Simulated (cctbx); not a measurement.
**Interatomic vectors of NiBi12S20**

Space group I23 (no. 197), a = 12.1410 Å, b = 12.1410 Å, c = 12.1410 Å, α = 90.00°, β = 90.00°, γ = 90.00°, content Bi24 Ni2 S40.

Simulated single-crystal data (cctbx): Cu Kα, λ = 1.54184 Å, to d = 0.83 Å, 70 % of the full sphere, strongest reflection 70000 counts, noise from counting, a 4 % proportional error and a noise floor of 15 counts (s.d.); no absorption.

Patterson synthesis from sharpened amplitudes, origin scaled to 1000:

```text
Patterson group I m -3
      u       v       w   height  length (A)
  0.000   0.000   0.000   1000.0     0.00
  0.000   0.181   0.321    243.3     4.47
  0.000   0.000   0.359    137.4     4.35
  0.143   0.322   0.176    110.9     4.78
  0.000   0.356   0.358     78.0     6.13
  0.000   0.000   0.101     36.7     1.22
  0.056   0.056   0.056     34.5     1.18
  0.000   0.086   0.050     31.3     1.20
  0.061   0.181   0.143     25.2     2.90
  0.000   0.195   0.431     24.9     5.74
  0.000   0.301   0.500     22.8     7.09
  0.000   0.343   0.118     21.5     4.40
  0.189   0.240   0.322     21.3     5.39
  0.061   0.248   0.181     20.8     3.80
```

Q: Assign the vectors.

A peak at u stands for all pairs with xi − xj = u, with weight Σ ZiZj against Σ Z² = 177144 at the origin. Peak heights follow these weights only roughly, since form factors, motion and series ripples differ, all vectors within 0.55 Å of a peak are counted as merged into it though the farther ones add only part of their weight, and F(000) is left out, which lowers the whole map:

| u | v | w | shortest length (Å) | height | 1000 ΣZiZj/ΣZ² | pairs in the cell |
| --- | --- | --- | --- | --- | --- | --- |
| 0.000 | 0.181 | 0.321 | 4.47 | 243 | 364 | 8 × Bi–Bi, 4 × Bi–Ni |
| 0.000 | 0.000 | 0.359 | 4.36 | 137 | 311 | 8 × Bi–Bi |
| 0.143 | 0.322 | 0.176 | 4.78 | 111 | 156 | 4 × Bi–Bi |
| 0.000 | 0.356 | 0.358 | 6.13 | 78 | 86 | 2 × Bi–Bi, 6 × S–S |

The table stops at ten peaks or at a height of 45, below which ripples compete. In the model behind the data Bi, the heaviest element, has 1 independent site: (0.1788, 0.5154, 0.3228), up to an allowed shift of origin; the Bi–Bi vectors are differences of these positions and their symmetry mates. The whole model:

| atom | mult. | x | y | z | Ueq (Å²) |
| --- | --- | --- | --- | --- | --- |
| Bi1 | 24 | 0.1788 | 0.5154 | 0.3228 | 0.0023 |
| Ni1 | 2 | 0 | 0 | 0 | 0.0036 |
| S1 | 8 | 0.1143 | 0.1143 | 0.8857 | 0.0089 |
| S2 | 24 | 0.0100 | 0.6343 | 1/4 | 0.0053 |
| S3 | 8 | 0.3099 | 0.3099 | 0.6901 | 0.0046 |

This is a model crystal, built by substitution and not relaxed, with assumed displacement parameters.

Measured cost: 0.43 s on 1 thread of Arm Neoverse N1, shared host (cctbx, Patterson map, NiBi12S20).

[Logs are printed without paths, hosts, clocks, repeated set-up lines and the standing remarks that a program may print on its own settings, such as how far it seeks lower states.]
